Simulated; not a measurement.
# How fast states decay through CsKTlAsF6

Aim: relax a made-up compound, CsKTlAsF6, and see how good a tunnel barrier it would be. It is built by putting K for part of the Cs in the Cs2TlAsF6 structure of space group Fm-3m, with the volume rescaled by atomic radii. The parent structure comes from the Materials Project.

Main program and level: unnamed code; PBE DFT, plane waves, PAW files, in the first sound run; inputs show where later runs differ.

The structure was built from a prototype and need not be the compound's stable phase.

## Step 1: The structure

Symmetry: F-43m, No. 216, cubic system. The conventional cell has a = 9.309 Å, b = 9.309 Å, c = 9.309 Å, α = 90.00°, β = 90.00°, γ = 90.00°. Cs has 12 F at 3.31 Å nearest. Nearest to K lie 12 F at 3.31 Å. Nearest to Tl lie 6 F at 2.63 Å. As has 6 F at 2.02 Å nearest. Nearest to F lie 1 As at 2.02 Å and 1 Tl at 2.63 Å and 2 K at 3.31 Å and 2 Cs at 3.31 Å. It derives from Cs2TlAsF6. K for part of the Cs in the Cs2TlAsF6 structure of space group Fm-3m. Farther neighbours and most contacts between anions are not listed.

## Step 2: Cell and atoms at rest

The substituted atoms don't fit the parent's cell, so cell and atoms relax together. A small smearing keeps the run stable in case the gap closes on the way.

File input.yaml:

```yaml
crystal:
  lattice:
    - [0.0, 4.6546355303, 4.6546355303]
    - [4.6546355303, 0.0, 4.6546355303]
    - [4.6546355303, 4.6546355303, 0.0]
  atoms:
    - { symbol: Cs, position: [0.75, 0.75, 0.75] }
    - { symbol: K, position: [0.25, 0.25, 0.25] }
    - { symbol: Tl, position: [0.5, 0.5, 0.5] }
    - { symbol: As, position: [0.0, 0.0, 0.0] }
    - { symbol: F, position: [0.78296, 0.21704, 0.21704] }
    - { symbol: F, position: [0.21704, 0.21704, 0.78296] }
    - { symbol: F, position: [0.21704, 0.78296, 0.78296] }
    - { symbol: F, position: [0.21704, 0.78296, 0.21704] }
    - { symbol: F, position: [0.78296, 0.21704, 0.78296] }
    - { symbol: F, position: [0.78296, 0.78296, 0.21704] }
kpoints:
  mp_grid: { grid: [4, 4, 4] }
scf:
  occupations: { method: gaussian, width: 0.03 }
hamiltonian:
  xc: pbe
output:
  forces: true
  stress: true
relax:
  f_tol: 0.02
  max_steps: 60
  cell: {}
```

On the command line:

```sh
> dft run input.yaml --threads 2 --pin off --max-ram 4096MiB --backend cpu --events-out ev --progress --plain --runs-dir out
```

Numbers of over 12 decimals in the logs are rounded to 6 here.

What it wrote:

```text
Engine: dft, x86_64-unknown-linux-gnu
Pseudopotentials: kind: paw
Pseudopotential: Cs, paw, valence charge 9, recommended cutoff 420 eV (normal), Cs.paw
Pseudopotential: K, paw, valence charge 9, recommended cutoff 420 eV (normal), K.paw
Pseudopotential: Tl, paw, valence charge 13, recommended cutoff 420 eV (normal), Tl.paw
Pseudopotential: As, paw, valence charge 15, recommended cutoff 420 eV (normal), As.paw
Pseudopotential: F, paw, valence charge 7, recommended cutoff 420 eV (normal), F.paw
Functional definition: PBE
  parameter kappa = 0.804
  parameter beta = 0.066725
  exchange = pbe_x(kappa = kappa, mu = beta*pi^2/3)
  correlation = pbe_c(beta = beta)
Crystal: 10 atoms, lattice volume = 201.691 Å³
Basis set: ecut = 420 eV, 3839 PW (Γ), exchange–correlation on 90×90×90 points (8 copies of the dense FFT grid, shifted against one another)
Bands: 54, of which v1, the nominal top of the filled ones, is band 44 counted from 1 (43 counted from 0)
Symmetry: 24 space group operations
Space group: F-43m (ITA 216), of the structure as read, at distance tolerance 5.9e-5 Å
k-points: 8 of 64 (time reversal used)
Non-local potential: Cs, projectors of the file, l = 0: 3, l = 1: 2, l = 2: 2, l = 3: 2
Non-local potential: K, projectors of the file, l = 0: 3, l = 1: 2, l = 2: 2
Non-local potential: Tl, projectors of the file, l = 0: 2, l = 1: 2, l = 2: 2, l = 3: 1
Non-local potential: As, projectors of the file, l = 0: 2, l = 1: 2, l = 2: 3, l = 3: 1
Non-local potential: F, projectors of the file, l = 0: 2, l = 1: 2, l = 2: 1
PAW form: soft (Blöchl's): semilocal exchange-correlation on the pseudo side does not see the compensation charge
PAW one-centre angular grid: Cs, 194 points (default); XC on 64 Gauss nodes
PAW one-centre angular grid: K, 110 points (default); XC on 64 Gauss nodes
PAW one-centre angular grid: Tl, 590 points (default); XC on 64 Gauss nodes
PAW one-centre angular grid: As, 590 points (default); XC on 64 Gauss nodes
PAW one-centre angular grid: F, 110 points (default); XC on 64 Gauss nodes
Initial density: superposition of atomic densities (neutral atoms: chi_scale 0, normalization atom), corrected by the library's trained network
Initial wavefunctions: pseudopotential atomic-orbital guess
Functional: x = pbe(κ = 0.804, μ = 0.219515), c = pbe(β = 0.066725)
SCF iter   1: F=—  HF=-28365.106128 eV  |F-HF|=—  |Δ(HF+E_count)|=         —  Δρ=1.33e-3  dr2=2.97e-3  ethr=1.77e-3  ⟨swp⟩=7.4  Hψ=1929  notcnv=0  defer=1
preconditioner: auto → Resta (q_TF=auto, 2.376 Å⁻¹)  ε∞=3.3  [insulator: Δε(μ)=2.463 eV  Ē_g=14.885 eV  σ=0.030 eV  W_gap=1.00  n_scr=58 (ndim 8)  ℏωp=22.8 eV  f_vac=0.140  D(μ)=0.00/eV (n_scr^D=0)  ε∞_Penn≈3.3]
SCF iter   2: F=—  HF=-28365.106168 eV  |F-HF|=—  |Δ(HF+E_count)|=   4.07e-5  Δρ=6.18e-4  dr2=4.96e-4  ethr=3.37e-6  ⟨swp⟩=2.0  Hψ=878  notcnv=0  defer=16
SCF iter   3: F=—  HF=-28365.106509 eV  |F-HF|=—  |Δ(HF+E_count)|=   3.41e-4  Δρ=2.52e-4  dr2=1.16e-4  ethr=5.63e-7  ⟨swp⟩=2.0  Hψ=755  notcnv=0  defer=16
SCF iter   4: F=—  HF=-28365.106598 eV  |F-HF|=—  |Δ(HF+E_count)|=   8.92e-5  Δρ=6.51e-5  dr2=6.90e-6  ethr=1.31e-7  ⟨swp⟩=2.0  Hψ=627  notcnv=0  defer=16
SCF iter   5: F=—  HF=-28365.106727 eV  |F-HF|=—  |Δ(HF+E_count)|=   1.28e-4  Δρ=1.48e-5  dr2=5.78e-7  ethr=7.84e-9  ⟨swp⟩=2.1  Hψ=610  notcnv=0  defer=16
SCF iter   6: F=-28365.106727 eV  HF=-28365.106727 eV  |F-HF|=9.20e-10  |Δ(HF+E_count)|=   6.96e-7  Δρ=4.08e-6  dr2=4.34e-8  ethr=1.14e-10  ⟨swp⟩=4.0  Hψ=1424  notcnv=0
SCF 1 converged in 6 iterations: F = -28365.106727 eV  dr2 = 4.34e-8
  greatest PAW one-centre occupation: 1.000 electrons in one spin orbital (limit 2), on the As atom at site 3 (counted from 0), in its partial waves of l = 2
relax step   1: F+E_penalty+E_count = -28365.10672745 eV  Δ(F+E_penalty+E_count) = +0.000e0 eV  max|allowed force component| = 5.680e-1 eV/Å  Δτ_max = 0.0000 Å  P = +3.225 GPa  Ω = 201.691 Å³  (6 SCF iters, dr2 threshold 1.00e-7 eV, accepted)
Crystal: 10 atoms, lattice volume = 213.506 Å³
Basis set: ecut = 420 eV, 4279 PW (Γ), exchange–correlation on 90×90×90 points (8 copies of the dense FFT grid, shifted against one another)
Initial density: handed on by an earlier stage of this run
Initial wavefunctions: those handed on with the density
iter 1 solved again at ethr=7.28e-5 eV; its pass at ethr=3.10e-3 eV (dr2=6.41e-2 eV) is discarded
SCF iter   1: F=—  HF=-28365.214970 eV  |F-HF|=—  |Δ(HF+E_count)|=         —  Δρ=4.31e-3  dr2=6.51e-2  ethr=7.28e-5  ⟨swp⟩=2.8  Hψ=2251  notcnv=0
preconditioner: auto → Resta (q_TF=auto, 2.354 Å⁻¹)  ε∞=3.3  [insulator: Δε(μ)=2.797 eV  Ē_g=14.641 eV  σ=0.030 eV  W_gap=1.00  n_scr=58 (ndim 8)  ℏωp=22.2 eV  f_vac=0.160  D(μ)=0.00/eV (n_scr^D=0)  ε∞_Penn≈3.3]
SCF iter   2: F=—  HF=-28365.195732 eV  |F-HF|=—  |Δ(HF+E_count)|=   1.92e-2  Δρ=2.71e-3  dr2=1.38e-2  ethr=7.28e-5  ⟨swp⟩=2.2  Hψ=651  notcnv=0
SCF iter   3: F=—  HF=-28365.191376 eV  |F-HF|=—  |Δ(HF+E_count)|=   4.36e-3  Δρ=1.01e-3  dr2=4.62e-3  ethr=1.57e-5  ⟨swp⟩=2.5  Hψ=768  notcnv=0  defer=2
SCF iter   4: F=—  HF=-28365.189536 eV  |F-HF|=—  |Δ(HF+E_count)|=   1.84e-3  Δρ=2.39e-4  dr2=1.17e-4  ethr=5.25e-6  ⟨swp⟩=2.0  Hψ=827  notcnv=0  defer=2
SCF iter   5: F=—  HF=-28365.189699 eV  |F-HF|=—  |Δ(HF+E_count)|=   1.64e-4  Δρ=1.04e-4  dr2=1.99e-5  ethr=1.33e-7  ⟨swp⟩=2.0  Hψ=821  notcnv=0  defer=2
SCF iter   6: F=—  HF=-28365.189710 eV  |F-HF|=—  |Δ(HF+E_count)|=   1.03e-5  Δρ=3.00e-5  dr2=1.38e-6  ethr=2.26e-8  ⟨swp⟩=2.0  Hψ=756  notcnv=0  defer=2
SCF iter   7: F=-28365.189712 eV  HF=-28365.189712 eV  |F-HF|=1.59e-7  |Δ(HF+E_count)|=   2.37e-6  Δρ=6.13e-6  dr2=6.93e-8  ethr=1.14e-9  ⟨swp⟩=4.0  Hψ=1337  notcnv=0
SCF 2 converged in 7 iterations: F = -28365.189712 eV  dr2 = 6.93e-8
relax step   2: F+E_penalty+E_count = -28365.18971228 eV  Δ(F+E_penalty+E_count) = -8.298e-2 eV  max|allowed force component| = 2.674e-1 eV/Å  Δτ_max = 0.0058 Å  P = +0.233 GPa  Ω = 213.506 Å³  energy of the carried Pulay correction = -2.588e-2 eV  (7 SCF iters, dr2 threshold 1.00e-6 eV, accepted)
Crystal: 10 atoms, lattice volume = 211.838 Å³
Basis set: ecut = 420 eV, 4111 PW (Γ), exchange–correlation on 90×90×90 points (8 copies of the dense FFT grid, shifted against one another)
iter 1 solved again at ethr=9.29e-6 eV; its pass at ethr=3.10e-3 eV (dr2=8.18e-3 eV) is discarded
SCF iter   1: F=—  HF=-28365.211675 eV  |F-HF|=—  |Δ(HF+E_count)|=         —  Δρ=3.45e-3  dr2=8.97e-3  ethr=9.29e-6  ⟨swp⟩=2.6  Hψ=1918  notcnv=0
preconditioner: auto → Resta (q_TF=auto, 2.357 Å⁻¹)  ε∞=3.3  [insulator: Δε(μ)=2.691 eV  Ē_g=14.563 eV  σ=0.030 eV  W_gap=1.00  n_scr=58 (ndim 8)  ℏωp=22.2 eV  f_vac=0.152  D(μ)=0.00/eV (n_scr^D=0)  ε∞_Penn≈3.3]
SCF iter   2: F=—  HF=-28365.209886 eV  |F-HF|=—  |Δ(HF+E_count)|=   1.79e-3  Δρ=1.70e-3  dr2=1.36e-3  ethr=9.29e-6  ⟨swp⟩=2.0  Hψ=631  notcnv=0
SCF iter   3: F=—  HF=-28365.209696 eV  |F-HF|=—  |Δ(HF+E_count)|=   1.90e-4  Δρ=7.78e-4  dr2=2.83e-4  ethr=1.55e-6  ⟨swp⟩=2.0  Hψ=582  notcnv=0
SCF iter   4: F=—  HF=-28365.209804 eV  |F-HF|=—  |Δ(HF+E_count)|=   1.09e-4  Δρ=8.57e-5  dr2=9.44e-6  ethr=3.21e-7  ⟨swp⟩=2.0  Hψ=583  notcnv=0
SCF iter   5: F=—  HF=-28365.209803 eV  |F-HF|=—  |Δ(HF+E_count)|=   1.47e-6  Δρ=1.99e-5  dr2=9.93e-7  ethr=1.14e-9  ⟨swp⟩=4.4  Hψ=1523  notcnv=0
SCF iter   6: F=-28365.209802 eV  HF=-28365.209802 eV  |F-HF|=5.52e-9  |Δ(HF+E_count)|=   1.01e-6  Δρ=1.19e-5  dr2=2.25e-7  ethr=1.13e-9  ⟨swp⟩=4.0  Hψ=1520  notcnv=0
SCF 3 converged in 6 iterations: F = -28365.209802 eV  dr2 = 2.25e-7
relax step   3: F+E_penalty+E_count = -28365.20980158 eV  Δ(F+E_penalty+E_count) = -2.009e-2 eV  max|allowed force component| = 5.960e-3 eV/Å  Δτ_max = 0.0215 Å  P = +0.025 GPa  Ω = 211.838 Å³  energy of the carried Pulay correction = -2.232e-2 eV  (6 SCF iters, dr2 threshold 1.00e-6 eV, accepted)
[...]
relax step   4: F+E_penalty+E_count = -28365.24176398 eV  Δ(F+E_penalty+E_count) = -3.196e-2 eV  max|allowed force component| = 6.905e-3 eV/Å  Δτ_max = 0.0000 Å  P = +0.323 GPa  Ω = 211.838 Å³  stress off target by 3.23e-1 GPa  SCF on the basis re-selected at this cell (its energy is not comparable with the rows above)  (7 SCF iters)
[...]
relax step   5: F+E_penalty+E_count = -28365.24005167 eV  Δ(F+E_penalty+E_count) = +1.712e-3 eV  max|allowed force component| = 2.557e-3 eV/Å  Δτ_max = 0.0028 Å  P = +0.060 GPa  Ω = 213.440 Å³  energy of the carried Pulay correction = -3.534e-3 eV  (6 SCF iters, dr2 threshold 2.60e-7 eV, accepted)
[...]
relax step   6: F+E_penalty+E_count = -28365.23932565 eV  Δ(F+E_penalty+E_count) = +7.260e-4 eV  max|allowed force component| = 6.448e-4 eV/Å  Δτ_max = 0.0004 Å  P = +0.000 GPa  Ω = 213.786 Å³  energy of the carried Pulay correction = -4.322e-3 eV  (6 SCF iters, dr2 threshold 8.93e-9 eV, accepted)
iter 1 solved again at ethr=5.87e-7 eV; its pass at ethr=3.10e-3 eV (dr2=5.17e-4 eV) is discarded
SCF iter   1: F=—  HF=-28365.244155 eV  |F-HF|=—  |Δ(HF+E_count)|=         —  Δρ=8.77e-5  dr2=2.24e-6  ethr=5.87e-7  ⟨swp⟩=3.4  Hψ=2859  notcnv=0
preconditioner: auto → Resta (q_TF=auto, 2.353 Å⁻¹)  ε∞=3.3  [insulator: Δε(μ)=2.744 eV  Ē_g=14.537 eV  σ=0.030 eV  W_gap=1.00  n_scr=58 (ndim 8)  ℏωp=22.1 eV  f_vac=0.156  D(μ)=0.00/eV (n_scr^D=0)  ε∞_Penn≈3.3]
SCF iter   2: F=—  HF=-28365.244098 eV  |F-HF|=—  |Δ(HF+E_count)|=   5.76e-5  Δρ=3.80e-5  dr2=7.00e-7  ethr=2.54e-9  ⟨swp⟩=2.1  Hψ=737  notcnv=0
SCF iter   3: F=—  HF=-28365.244116 eV  |F-HF|=—  |Δ(HF+E_count)|=   1.79e-5  Δρ=1.83e-5  dr2=8.12e-8  ethr=7.95e-10  ⟨swp⟩=2.0  Hψ=539  notcnv=0
SCF iter   4: F=—  HF=-28365.244120 eV  |F-HF|=—  |Δ(HF+E_count)|=   4.45e-6  Δρ=7.11e-7  dr2=2.79e-10  ethr=9.23e-11  ⟨swp⟩=2.0  Hψ=784  notcnv=0
SCF iter   5: F=-28365.244120 eV  HF=-28365.244120 eV  |F-HF|=8.37e-11  |Δ(HF+E_count)|=  3.64e-11  Δρ=2.97e-7  dr2=8.10e-11  ethr=1.00e-12  ⟨swp⟩=4.2  Hψ=1522  notcnv=0
SCF 7 converged in 5 iterations: F = -28365.244120 eV  dr2 = 8.10e-11
relax step   7: F+E_penalty+E_count = -28365.24412025 eV  Δ(F+E_penalty+E_count) = -4.795e-3 eV  max|allowed force component| = 4.832e-4 eV/Å  Δτ_max = 0.0000 Å  P = +0.018 GPa  Ω = 213.786 Å³  stress off target by 1.79e-2 GPa  SCF on the basis re-selected at this cell (its energy is not comparable with the rows above)  (5 SCF iters)
basis re-selected at this cell: Δ(F+E_penalty+E_count) = -4.795e-3 eV, ΔP = +0.018 GPa vs the last step (what re-selecting the basis moved, of the pressure what is left beyond the Pulay correction that the steps carried, after the strain that the cell walked since its last selection, with what the two solves' SCF thresholds leave and, on support functions, any second-order correction that the steps lacked; it is no m [...]
SCF converged after 5 iterations
Free energy (F): -28365.244120 eV
Harris-Foulkes:  -28365.244120 eV  (|F-HF|=8.37e-11)
Internal energy: -28365.244120 eV  (E = F + TS)
E sigma→0 (E₀):  -28365.244120 eV
Fermi energy:    5.933559 eV
--- Per-component energies (eV) ---
  E_band       = -754.939505
  E_kinetic    = 2063.482219
  E_local      = -8742.572733  (includes V_loc(G=0)·N_el)
  E_nonlocal   = 129.751436
  E_hartree    = 3699.411768
  E_xc         = -1099.957793
  E_vxc        = -1127.548859  (∫ρ·V_xc dr)
  E_paw        = -19044.281143  (= ΣΔE_a)
  E_vpaw       = -476.887770  (= ΣTr[D̂ρ^β])
  E_aug_tail   = 0.012392  (compensation charges beyond the density's cutoff)
  E_ewald      = -5371.090267
  E_smearing   = -0.000000  (= −TS)
  E_closure    = -0.000000  (closes the sum)
  Σ components = -28365.244120   (vs F -28365.244120, Δ=0.00e0)
--- Forces (eV/Å), atoms counted from 1 ---
  atom   1  Cs     0.00000000    -0.00000000    -0.00000000
  atom   2  K      0.00000000     0.00000000     0.00000000
  atom   3  Tl     0.00000000     0.00000000     0.00000000
  atom   4  As     0.00000000    -0.00000000    -0.00000000
  atom   5  F     -0.00048324    -0.00000000    -0.00000000
  atom   6  F     -0.00000000     0.00000000    -0.00048324
  atom   7  F      0.00048324     0.00000000     0.00000000
  atom   8  F     -0.00000000    -0.00048324    -0.00000000
  atom   9  F      0.00000000     0.00048324     0.00000000
  atom  10  F      0.00000000     0.00000000     0.00048324
  max |Σ_I F_I| component: 2.15e-18 eV/Å
--- Stress (GPa, compression-positive) ---
        0.017887      -0.000000      -0.000000
        0.000000       0.017887       0.000000
       -0.000000       0.000000       0.017887
  P = ⅓ Tr σ = 0.0179 GPa (0.179 kbar)
--- Relaxed structure (5 steps of the walk, 5 accepted, 2 SCFs on fresh bases) ---
  F+E_penalty+E_count = -28365.24412025 eV   max|allowed force component| = 4.832e-4 eV/Å   (the final SCF, on the basis selected at the relaxed cell)
  cell:  # Å, volume = 213.7861 Å³
    - [0, 4.745877, 4.745877]
    - [4.745877, 0, 4.745877]
    - [4.745877, 4.745877, 0]
  atoms:
    - { symbol: Cs, position: [0.750000, 0.750000, 0.750000] }
    - { symbol: K, position: [0.25, 0.25, 0.25] }
    - { symbol: Tl, position: [0.5, 0.5, 0.5] }
    - { symbol: As, position: [-1.2112336745217188e-19, 0, 0] }
    - { symbol: F, position: [0.781629, 0.218371, 0.218371] }
    - { symbol: F, position: [0.218371, 0.218371, 0.781629] }
    - { symbol: F, position: [0.218371, 0.781629, 0.781629] }
    - { symbol: F, position: [0.218371, 0.781629, 0.218371] }
    - { symbol: F, position: [0.781629, 0.218371, 0.781629] }
    - { symbol: F, position: [0.781629, 0.781629, 0.218371] }
```

Wall time 20 s (2 threads of Intel Xeon Platinum 8375C at 2.90GHz (Ice Lake), shared host); peak memory 0.6 GiB.

The steps of the relaxation:

```csv
step,energy less that of the first step (eV),largest force component (eV/Å),pressure (GPa),volume (Å³)
1,0.0000,0.5680,3.23,201.69
2,-0.0830,0.2674,0.23,213.51
3,-0.1031,0.0060,0.03,211.84
4*,-0.1350,0.0069,0.32,211.84
5,-0.1333,0.0026,0.06,213.44
6,-0.1326,0.0006,0.00,213.79
7*,-0.1374,0.0005,0.02,213.79
```

Relaxation steps marked * repeat the geometry before them on a plane-wave basis chosen anew for their cell, so energy and pressure can jump there.

Forces are held to the 24 operations that the run works with; a distortion that breaks them can't arise in this run.

```csv
"conventional cell, symmetrised",before,after,change
a (Å),9.309,9.492,+2.0 %
b (Å),9.309,9.492,+2.0 %
c (Å),9.309,9.492,+2.0 %
volume (Å³/atom),20.17,21.38,+6.0 %
```

The atoms that moved most (Å, as changes of fractional coordinates times the final cell):

```csv
atom,dx,dy,dz,length
F10,0.000,0.000,-0.013,0.013
F7,-0.013,0.000,0.000,0.013
F6,0.000,0.000,0.013,0.013
F8,0.000,0.013,0.000,0.013
F9,0.000,-0.013,0.000,0.013
F5,0.013,0.000,0.000,0.013
```

The relaxed structure:

```cif
data_structure
_symmetry_space_group_name_H-M 'P 1'
_symmetry_Int_Tables_number 1
_cell_length_a 6.7117
_cell_length_b 6.7117
_cell_length_c 6.7117
_cell_angle_alpha 60.000
_cell_angle_beta 60.000
_cell_angle_gamma 60.000
_cell_volume 213.79
loop_
_atom_site_label
_atom_site_type_symbol
_atom_site_fract_x
_atom_site_fract_y
_atom_site_fract_z
_atom_site_occupancy
Cs1 Cs 0.75000 0.75000 0.75000 1
K2 K 0.25000 0.25000 0.25000 1
Tl3 Tl 0.50000 0.50000 0.50000 1
As4 As 0.00000 0.00000 0.00000 1
F5 F 0.78163 0.21837 0.21837 1
F6 F 0.21837 0.21837 0.78163 1
F7 F 0.21837 0.78163 0.78163 1
F8 F 0.21837 0.78163 0.21837 1
F9 F 0.78163 0.21837 0.78163 1
F10 F 0.78163 0.78163 0.21837 1
```

This step gave:

```yaml
free_energy: -28365.2441 eV
fermi_energy: 5.934 eV
pressure: 0.01789 GPa
```

The largest force component on a free atom ends at 4.8e-4 eV/Å.

(Part 1 of 3 ends here.)

[Logs are printed without paths, hosts, clocks, repeated set-up lines and the standing remarks that a program may print on its own settings, such as how far it seeks lower states.]

[Hosts, paths, dates, database ids (printed as entryN), source tags and the programs' standing remarks are cut or masked in the printed files.]
